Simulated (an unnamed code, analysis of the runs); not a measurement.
# linear Ir chain: one bond drawn out, part 3 of 5

Aim: how does the conductance of a linear Ir chain fall as one bond is opened?

unnamed code; DFT PBE, plane waves, PAW; relaxation of a chain's period (the session's first sound run).

So far, conductance of the junction (G₀): step 4 (transmission between the leads, stretch of the bond -0.2 Å …) 4.64. Also conductance of the lead as this run defines it (G₀): step 3 (the wire at its relaxed period) 5.00.

## 5. The open system, stretch of the bond 0.3 Å, k-mesh 1×1×5

Level of this step: DFT PBE, plane waves, PAW; transmission of a junction in a chain (unnamed code).

The bond is now opened by 0.3 Å, the other bonds kept.

The cell differs from the one that the last finished run ended in (c 27.196 → 27.696 Å).

input.yaml

```yaml
crystal:
  lattice:
    - [7.5, 0.0, 0.0]
    - [0.0, 7.5, 0.0]
    - [0.0, 0.0, 27.696004876]
  atoms:
    - { symbol: Ir, position: [0.5, 0.5, 0.0], spin: 0.46 }
    - { symbol: Ir, position: [0.5, 0.5, 0.082430676], spin: 0.46 }
    - { symbol: Ir, position: [0.5, 0.5, 0.164861352], spin: 0.46 }
    - { symbol: Ir, position: [0.5, 0.5, 0.247292028], spin: 0.46 }
    - { symbol: Ir, position: [0.5, 0.5, 0.329722704], spin: 0.46 }
    - { symbol: Ir, position: [0.5, 0.5, 0.41215338], spin: 0.46 }
    - { symbol: Ir, position: [0.5, 0.5, 0.505415944], spin: 0.46 }
    - { symbol: Ir, position: [0.5, 0.5, 0.58784662], spin: 0.46 }
    - { symbol: Ir, position: [0.5, 0.5, 0.670277296], spin: 0.46 }
    - { symbol: Ir, position: [0.5, 0.5, 0.752707972], spin: 0.46 }
    - { symbol: Ir, position: [0.5, 0.5, 0.835138648], spin: 0.46 }
    - { symbol: Ir, position: [0.5, 0.5, 0.917569324], spin: 0.46 }
magnetization:
  spin_polarized: true
kpoints:
  mp_grid: { grid: [1, 1, 5] }
scf:
  occupations: { method: fermi_dirac, width: 0.05 }
hamiltonian:
  xc: pbe
output:
  transmission:
    e_range: [-2, 2]
    de: 0.035
    kmesh: [1, 1]
    reduced_basis: true
    leads: [[11, 0]]
  dos: { projected: true, e_range: [-4, 3] }
  write_potential: true
  write_density: true
  volumetric_format: npy
```

Command:

```
$ dft run input.yaml --threads 4 --pin off --max-ram 8192MiB --backend cpu --events-out ev --progress --plain --runs-dir out
```

Numbers of over 12 decimals in the logs are rounded to 6 here.

The program printed:

```text
[...]
Crystal: 12 atoms, lattice volume = 1557.900 Å³
Basis set: ecut = 420 eV, 30413 PW (Γ)
Bands: 126, of which v1, the nominal top of the filled ones, is band 102 counted from 1 (101 counted from 0)
Symmetry: 16 space group operations
[...]
k-points: 3 of 5
[...]
Starting moments: Σ|m| = 5.52 μB on 12 of 12 sites
[...]
SCF iter  13: F=-143177.711369 eV  HF=-143177.711369 eV  |F-HF|=2.30e-8  |Δ(HF+E_count)|=   2.79e-8  Δρ=7.56e-7 (↑3.91e-7 ↓7.56e-7)  dr2=2.80e-8  dr2_m=3.63e-9  M=8.415 μB ∫|m|=8.510 μB  ethr=8.61e-12  ⟨swp⟩=11.5  Hψ=2626  notcnv=0
SCF 1 converged in 13 iterations: F = -143177.711369 eV  dr2 = 2.80e-8
[...]
transmission: 70 of 420 steps passed
transmission: 105 of 420 steps passed
[...]
transmission: 420 of 420 steps passed
[...]
SCF converged after 13 iterations
Magnetization: 8.4152 μB (106.2076 up, 97.7924 down)
Absolute magnetization: 8.5012 μB (∫|ρ↑−ρ↓|, with the PAW one-centre terms)
[...]
Per-site moments (μB) at R_I (Å): [(0.376989, 0.941738), (0.593233, 0.941738), (0.543739, 0.941738), (0.331495, 0.941738), (0.451305, 0.941738), (0.698898, 0.941738), (0.698898, 0.941738), (0.451305, 0.941738), (0.331495, 0.941738), (0.543739, 0.941738), (0.593233, 0.941738), (0.376989, 0.941738)]
Free energy (F): -143177.711369 eV
[...]
Internal energy: -143177.515859 eV  (E = F + TS)
E sigma→0 (E₀):  -143177.613614 eV
Entropy (-TS):   -0.195510 eV (-16.293 meV/atom)
Fermi energy:    -2.371524 eV
[...]
--- Band table (eV; the first three rows and the last of 6) ---
  k-point 0 ↑: bands = [... 98 lower, -2.8946, -2.8370, -2.8369, -2.7816, -2.7811, -2.7681, -2.6903, -2.6902, ... 20 higher]
  k-point 1 ↑: bands = [... 98 lower, -2.8542, -2.7681, -2.7678, -2.7536, -2.7536, -2.6929, -2.6927, -2.6428, ... 20 higher]
  k-point 2 ↑: bands = [... 98 lower, -2.7803, -2.7514, -2.7513, -2.6982, -2.6979, -2.5114, -2.4800, -2.4800, ... 20 higher]
  k-point 2 ↓: bands = [... 98 lower, -2.3152, -2.2013, -2.1602, -2.1602, -2.1464, -2.1440, -2.1176, -2.1158, ... 20 higher]
--- Transmission ---
  basis      : 497 plane waves across, 35 finite elements along
  points     : 1, standing for a mesh of 1 x 1
[...]
filled         : 9.6 meV under the level at which it is neutral
    channels       : 4.000000e0 up, 6.000000e0 down
[...]
junction   : crystal 0 to crystal 0, -0.44 to 24.97 Å
    transmission   : 3.086738e0 up, 5.528010e0 down
[...]
conductance    : 5.9205e14 S/m² at 300 K (5.9188e14 on every other energy)
[...]
resistance     : 1.7947e-4 Ω µm² beyond half of each lead's own
```

Elapsed: 83 s, on 4 threads of AMD EPYC 7R43, shared host; peak memory 3.7 GiB; 5.1 min of CPU time.

Numbers from this step:

| Quantity | Value |
| --- | --- |
| energy at zero smearing | -143177.6136 eV |
| total moment | 8.415 μB |
| absolute moment | 8.501 μB |
| transmission at the energy nearest the Fermi level, spin up | 3.087 |
| transmission at the energy nearest the Fermi level, spin down | 5.528 |
| step of the lead's Hamiltonian | 93 meV |
| conductance of the junction | 4.298 G₀ |

Table of transmission by energy, zero at the Fermi level:

```
energy (eV)  spin up  spin down
      -2.00     2.88       2.20
      -1.90     3.01       2.30
      -1.79     3.00       2.47
      -1.69     4.10       2.55
      -1.61     4.96       2.58
      -1.58     4.57       2.60
      -1.48     3.56       2.68
      -1.37     3.76       2.78
      -1.23     4.55       3.18
      -1.12     4.64       3.17
      -1.02     4.72       3.24
      -0.92     5.27       3.44
      -0.81     5.51       3.68
      -0.70     4.82       3.85
      -0.60     3.91       4.02
      -0.49     3.87       4.28
      -0.39     4.77       4.53
      -0.28     3.42       4.70
      -0.18     3.29       4.97
      -0.07     3.16       5.42
      -0.01     3.09       5.53
       0.07     3.04       5.53
       0.17     3.00       5.52
       0.28     3.03       3.74
       0.38     3.10       3.80
       0.48     3.09       3.83
       0.59     2.80       3.81
       0.69     2.61       3.76
       0.80     2.60       3.63
       0.91     2.62       3.44
       1.01     2.63       3.30
       1.11     2.63       3.43
       1.22     2.62       2.69
       1.36     2.57       2.65
       1.47     2.50       2.62
       1.57     2.39       2.61
       1.68     2.24       2.60
       1.78     2.02       2.60
       1.89     1.69       2.60
       1.99     1.18       2.59
```

Projected DOS an atom over height of the atomic layer and energy from the Fermi level. Layers: Ir Ir Ir Ir Ir Ir Ir Ir Ir Ir Ir Ir (hydrogen named only where alone); broadened by a Gaussian of 0.15 eV, since few k-points sample the long cell.

Ten even steps from '0' (0.40 states/eV) to '9' (3.86 states/eV), each cell a mean:
```
001110011100
011111111110
111111111111
221222222122
433344443334
454456654454
555447744555
766868868667
767769967767
768579975867
878888888878
767767767767
676687786676
565554455565
232312213232
111101101111
000001100000
101001100101
101011110101
020011110020
110021120011
200231132002
```
Columns: height of the atomic layer (Å) from 0 to 25.4 (not evenly spaced); rows upwards: energy from the Fermi level (eV) from -3.98 to 1.47.

Site moment by atom:

```
atom  site moment (μB)
 Ir1             0.377
 Ir2             0.593
 Ir3             0.544
 Ir4             0.331
 Ir5             0.451
 Ir6             0.699
 Ir7             0.699
 Ir8             0.451
 Ir9             0.331
Ir10             0.544
Ir11             0.593
Ir12             0.377
```

The conductance is 4.30 G₀, with 4 spin-up and 6 spin-down channels open in the lead. The conductance is 0.93 times that of the last run that gave one. The lead's Hamiltonian steps by 93.0 meV, which the program calls too much for a lead.

## 6. Conductance and thermopower from T(E)

This step: Landauer integrals over the computed T(E), interpolated linearly between its energies (analysis of the runs above).

Conductance and thermopower are moments of T(E) over the thermal window; sliding the window along E stands for a gate that leaves T(E) rigid.

This step gave:

- conductance at 300 K, interpolated from T(E): 4.297 G₀
- thermopower at 300 K: -0.01617 μV/K
- Lorenz number over L0: 0.9943
- spin polarisation of the transmission: -28.38 %

T(E) held rigid; rough near sharp steps of T(E). Conductance at 300 K against shift of the leads' level:

```
shift of the leads' level (eV)  conductance at 300 K (G₀)
                         -1.65                       3.52
                         -1.55                       3.38
                         -1.40                       3.23
                         -1.30                       3.53
                         -1.20                       3.86
                         -1.10                       3.92
                         -0.95                       4.22
                         -0.85                       4.51
                         -0.75                       4.49
                         -0.65                       4.11
                         -0.50                       4.11
                         -0.40                       4.39
                         -0.30                       4.12
                         -0.15                       4.18
                         -0.05                       4.29
                          0.05                       4.29
                          0.15                       4.25
                          0.30                       3.54
                          0.40                       3.46
                          0.50                       3.43
                          0.65                       3.23
                          0.75                       3.15
                          0.85                       3.08
                          0.95                       3.00
                          1.10                       2.92
                          1.20                       2.68
                          1.30                       2.63
                          1.40                       2.59
                          1.55                       2.51
                          1.65                       2.44
```

T(E) held rigid; rough near sharp steps of T(E). Thermopower at 300 K against shift of the leads' level:

shift of the leads' level (eV), thermopower at 300 K (μV/K) and a bar from the least value:
```
    -1.65       -8.6 
    -1.55        8.0 ##############################
    -1.45       -0.5 ###############
    -1.40       -4.2 ########
    -1.30       -7.8 ##
    -1.20       -3.3 ##########
    -1.10       -1.1 ##############
    -1.05       -2.6 ###########
    -0.95       -5.6 ######
    -0.85       -2.8 ###########
    -0.75        4.1 #######################
    -0.65        5.1 #########################
    -0.60        1.6 ##################
    -0.50       -4.6 #######
    -0.40        0.5 ################
    -0.30        2.7 ####################
    -0.20       -1.5 #############
    -0.15       -2.2 ############
    -0.05       -0.9 ##############
     0.05        0.1 ################
     0.15        2.9 #####################
     0.20        6.9 ############################
     0.30        7.7 #############################
     0.40        0.0 ################
     0.50        1.8 ###################
     0.60        3.1 #####################
     0.65        2.5 ####################
     0.75        1.6 ###################
     0.85        1.8 ###################
     0.95        1.5 ##################
     1.05        1.3 ##################
     1.10        4.5 ########################
     1.20        3.4 ######################
     1.30        1.1 #################
     1.40        1.2 ##################
     1.45        1.4 ##################
     1.55        1.9 ###################
     1.65        2.6 ####################
```

The two levels move by half the bias each and T(E) is held rigid. Current from the zero-bias T(E) against bias:

```
bias (V)  current from the zero-bias T(E) (μA)
   0.000                                     0
   0.100                                  33.3
   0.200                                  66.4
   0.300                                  99.3
   0.400                                   132
   0.500                                   163
   0.600                                   193
   0.700                                   223
   0.800                                   253
   0.900                                   283
   1.000                                   313
   1.100                                   342
   1.200                                   370
   1.300                                   399
   1.400                                   427
   1.500                                   457
   1.600                                   486
   1.700                                   516
   1.800                                   545
   1.900                                   573
   2.000                                   601
```

By hand, Mott's formula: S = −(π²k²T/3e) d ln T/dE, and π²k²T/3e = 7.33 μV/K × eV at 300 K. The computed T is 8.58 at -0.075 eV and 8.57 at +0.065 eV (both spins added), so d ln T/dE ≈ -0.0144 per eV and S ≈ 0.106 μV/K, against -0.0162 from the integrals.

The thermopower is -0.0162 μV/K. The Lorenz ratio is 0.99, where the Wiedemann-Franz law gives 1. Moving the level by up to 0.1 eV either way gives -2.0 to 0.64 μV/K.

## 7. Transmission between the leads, stretch of the bond 0.7 Å, k-mesh 1×1×5

This step: DFT PBE, plane waves, PAW; transmission of a junction in a chain (unnamed code).

The bond is now opened by 0.7 Å, the other bonds kept.

The cell differs from the one that the last finished run ended in (c 27.696 → 28.096 Å).

input.yaml, the sections that differ from step 5:

```yaml
crystal:
  lattice:
    - [7.5, 0.0, 0.0]
    - [0.0, 7.5, 0.0]
    - [0.0, 0.0, 28.096004876]
  atoms:
    - { symbol: Ir, position: [0.5, 0.5, 0.0], spin: 0.46 }
    - { symbol: Ir, position: [0.5, 0.5, 0.081257119], spin: 0.46 }
    - { symbol: Ir, position: [0.5, 0.5, 0.162514238], spin: 0.46 }
    - { symbol: Ir, position: [0.5, 0.5, 0.243771356], spin: 0.46 }
    - { symbol: Ir, position: [0.5, 0.5, 0.325028475], spin: 0.46 }
    - { symbol: Ir, position: [0.5, 0.5, 0.406285594], spin: 0.46 }
    - { symbol: Ir, position: [0.5, 0.5, 0.512457287], spin: 0.46 }
    - { symbol: Ir, position: [0.5, 0.5, 0.593714406], spin: 0.46 }
    - { symbol: Ir, position: [0.5, 0.5, 0.674971525], spin: 0.46 }
    - { symbol: Ir, position: [0.5, 0.5, 0.756228644], spin: 0.46 }
    - { symbol: Ir, position: [0.5, 0.5, 0.837485762], spin: 0.46 }
    - { symbol: Ir, position: [0.5, 0.5, 0.918742881], spin: 0.46 }
# magnetization, kpoints, scf, hamiltonian, output: as in step 5
```

The program printed:

```text
[...]
Crystal: 12 atoms, lattice volume = 1580.400 Å³
Basis set: ecut = 420 eV, 30925 PW (Γ)
Bands: 126, of which v1, the nominal top of the filled ones, is band 102 counted from 1 (101 counted from 0)
Symmetry: 16 space group operations
[...]
k-points: 3 of 5
[...]
Starting moments: Σ|m| = 5.52 μB on 12 of 12 sites
[...]
filled         : 0.2 meV over the level at which it is neutral
    channels       : 4.000000e0 up, 6.000000e0 down
[...]
junction   : crystal 0 to crystal 0, -0.44 to 25.37 Å
    transmission   : 1.719668e0 up, 3.618670e0 down
[...]
conductance    : 3.6300e14 S/m² at 300 K (3.6279e14 on every other energy)
[...]
resistance     : 1.2394e-3 Ω µm² beyond half of each lead's own
[key lines of the parts left out:]
SCF converged after 18 iterations
Magnetization: 8.7974 μB (106.3987 up, 97.6013 down)
Free energy (F): -143177.004673 eV
Fermi energy:    -2.383187 eV
```

It took 1.8 min on 4 threads; peak memory 3.7 GiB.

The conductance is 2.64 G₀, with 4 spin-up and 6 spin-down channels open in the lead. The conductance is 0.61 times that of the last run that gave one. The lead's Hamiltonian steps by 137.1 meV, which the program calls too much for a lead. The largest term of the program's error estimate is 17 %.

## 8. Transmission, stretch of the bond 1.2 Å, k-mesh 1×1×5

The bond is now opened by 1.2 Å, the other bonds kept.

The cell differs from the one that the last finished run ended in (c 28.096 → 28.596 Å).

input.yaml, the sections that differ from step 7:

```yaml
crystal:
  lattice:
    - [7.5, 0.0, 0.0]
    - [0.0, 7.5, 0.0]
    - [0.0, 0.0, 28.596004876]
  atoms:
    - { symbol: Ir, position: [0.5, 0.5, 0.0], spin: 0.46 }
    - { symbol: Ir, position: [0.5, 0.5, 0.079836341], spin: 0.46 }
    - { symbol: Ir, position: [0.5, 0.5, 0.159672683], spin: 0.46 }
    - { symbol: Ir, position: [0.5, 0.5, 0.239509024], spin: 0.46 }
    - { symbol: Ir, position: [0.5, 0.5, 0.319345365], spin: 0.46 }
    - { symbol: Ir, position: [0.5, 0.5, 0.399181707], spin: 0.46 }
    - { symbol: Ir, position: [0.5, 0.5, 0.520981952], spin: 0.46 }
    - { symbol: Ir, position: [0.5, 0.5, 0.600818293], spin: 0.46 }
    - { symbol: Ir, position: [0.5, 0.5, 0.680654635], spin: 0.46 }
    - { symbol: Ir, position: [0.5, 0.5, 0.760490976], spin: 0.46 }
    - { symbol: Ir, position: [0.5, 0.5, 0.840327317], spin: 0.46 }
    - { symbol: Ir, position: [0.5, 0.5, 0.920163659], spin: 0.46 }
# magnetization, kpoints, scf, hamiltonian, output: as in step 7
```

The program printed:

```text
[...]
Crystal: 12 atoms, lattice volume = 1608.525 Å³
Basis set: ecut = 420 eV, 31455 PW (Γ)
Bands: 126, of which v1, the nominal top of the filled ones, is band 102 counted from 1 (101 counted from 0)
Symmetry: 16 space group operations
[...]
k-points: 3 of 5
[...]
Starting moments: Σ|m| = 5.52 μB on 12 of 12 sites
[...]
filled         : 12.3 meV over the level at which it is neutral
    channels       : 4.000000e0 up, 6.000000e0 down
[...]
junction   : crystal 0 to crystal 0, -0.44 to 25.87 Å
    transmission   : 9.625160e-1 up, 1.144411e0 down
[...]
conductance    : 1.4585e14 S/m² at 300 K (1.4583e14 on every other energy)
[...]
resistance     : 5.3813e-3 Ω µm² beyond half of each lead's own
[key lines of the parts left out:]
SCF converged after 51 iterations
Magnetization: 8.8791 μB (106.4395 up, 97.5605 down)
Free energy (F): -143176.434489 eV
Fermi energy:    -2.392738 eV
```

Wall time 4.8 min (4 threads); peak memory 5.1 GiB; 18 min of CPU time.

The transmission by energy, zero at the Fermi level:

```
energy (eV)  spin up  spin down
     -2.000    0.950      0.327
     -1.790    0.637      0.383
     -1.650    0.800      0.402
     -1.615    0.627      0.412
     -1.405    0.754      0.503
     -1.195     1.01      0.614
     -0.985     1.10      0.664
     -0.845     1.26      0.685
     -0.810     1.16      0.692
     -0.600     1.05      0.756
     -0.390     1.04      0.861
     -0.215    0.986      0.950
     -0.005    0.963       1.14
      0.135    0.960       1.46
      0.205    0.962       1.35
      0.415    0.980       1.22
      0.590    0.989       1.25
      0.800     1.02       1.18
      1.010     1.04       1.13
      1.080     1.04       1.13
      1.185     1.04       1.08
      1.395     1.01       1.09
      1.605    0.959       1.13
      1.815    0.917       1.17
```

The conductance is 1.06 G₀, with 4 spin-up and 6 spin-down channels open in the lead. The conductance is 0.40 times that of the last run that gave one. The lead's Hamiltonian steps by 155.1 meV, which the program calls too much for a lead. The largest term of the program's error estimate is 5 %.

## 9. Transmission, stretch of the bond 1.8 Å, k-mesh 1×1×5

The bond is now opened by 1.8 Å, the other bonds kept.

The cell differs from the one that the last finished run ended in (c 28.596 → 29.196 Å).

input.yaml

```yaml
crystal:
  lattice:
    - [7.5, 0.0, 0.0]
    - [0.0, 7.5, 0.0]
    - [0.0, 0.0, 29.196004876]
  atoms:
    - { symbol: Ir, position: [0.5, 0.5, 0.0], spin: 0.46 }
    - { symbol: Ir, position: [0.5, 0.5, 0.078195644], spin: 0.46 }
    - { symbol: Ir, position: [0.5, 0.5, 0.156391288], spin: 0.46 }
    - { symbol: Ir, position: [0.5, 0.5, 0.234586932], spin: 0.46 }
    - { symbol: Ir, position: [0.5, 0.5, 0.312782576], spin: 0.46 }
    - { symbol: Ir, position: [0.5, 0.5, 0.39097822], spin: 0.46 }
    - { symbol: Ir, position: [0.5, 0.5, 0.530826135], spin: 0.46 }
    - { symbol: Ir, position: [0.5, 0.5, 0.60902178], spin: 0.46 }
    - { symbol: Ir, position: [0.5, 0.5, 0.687217424], spin: 0.46 }
    - { symbol: Ir, position: [0.5, 0.5, 0.765413068], spin: 0.46 }
    - { symbol: Ir, position: [0.5, 0.5, 0.843608712], spin: 0.46 }
    - { symbol: Ir, position: [0.5, 0.5, 0.921804356], spin: 0.46 }
magnetization:
  spin_polarized: true
kpoints:
  mp_grid: { grid: [1, 1, 5] }
scf:
  occupations: { method: fermi_dirac, width: 0.05 }
hamiltonian:
  xc: pbe
output:
  transmission:
    e_range: [-2, 2]
    de: 0.035
    kmesh: [1, 1]
    reduced_basis: true
    leads: [[11, 0]]
  dos: { projected: true, e_range: [-4, 3] }
  write_potential: true
  write_density: true
  volumetric_format: npy
  elf: true
```

The program printed:

```text
[...]
Crystal: 12 atoms, lattice volume = 1642.275 Å³
Basis set: ecut = 420 eV, 32161 PW (Γ)
Bands: 126, of which v1, the nominal top of the filled ones, is band 102 counted from 1 (101 counted from 0)
Symmetry: 16 space group operations
[...]
k-points: 3 of 5
[...]
Starting moments: Σ|m| = 5.52 μB on 12 of 12 sites
[...]
filled         : 15.0 meV over the level at which it is neutral
    channels       : 4.000000e0 up, 6.000000e0 down
[...]
junction   : crystal 0 to crystal 0, -0.44 to 26.47 Å
    transmission   : 4.501116e-1 up, 4.050692e-1 down
[...]
conductance    : 5.9116e13 S/m² at 300 K (5.9135e13 on every other energy)
[...]
resistance     : 1.5361e-2 Ω µm² beyond half of each lead's own
[key lines of the parts left out:]
SCF converged after 45 iterations
Magnetization: 8.8371 μB (106.4186 up, 97.5814 down)
Free energy (F): -143176.118288 eV
Fermi energy:    -2.417444 eV
```

It took 4.7 min on 4 threads; peak memory 5.2 GiB.

The conductance is 0.429 G₀, with 4 spin-up and 6 spin-down channels open in the lead. The conductance is 0.41 times that of the last run that gave one. The lead's Hamiltonian steps by 159.4 meV, which the program calls too much for a lead.

(Continued in part 4 of 5.)

[Logs are printed without paths, hosts, clocks, repeated set-up lines and the standing remarks that a program may print on its own settings, such as how far it seeks lower states.]

[Hosts, paths, dates, database ids (printed as entryN), source tags and the programs' standing remarks are cut or masked in the printed files.]
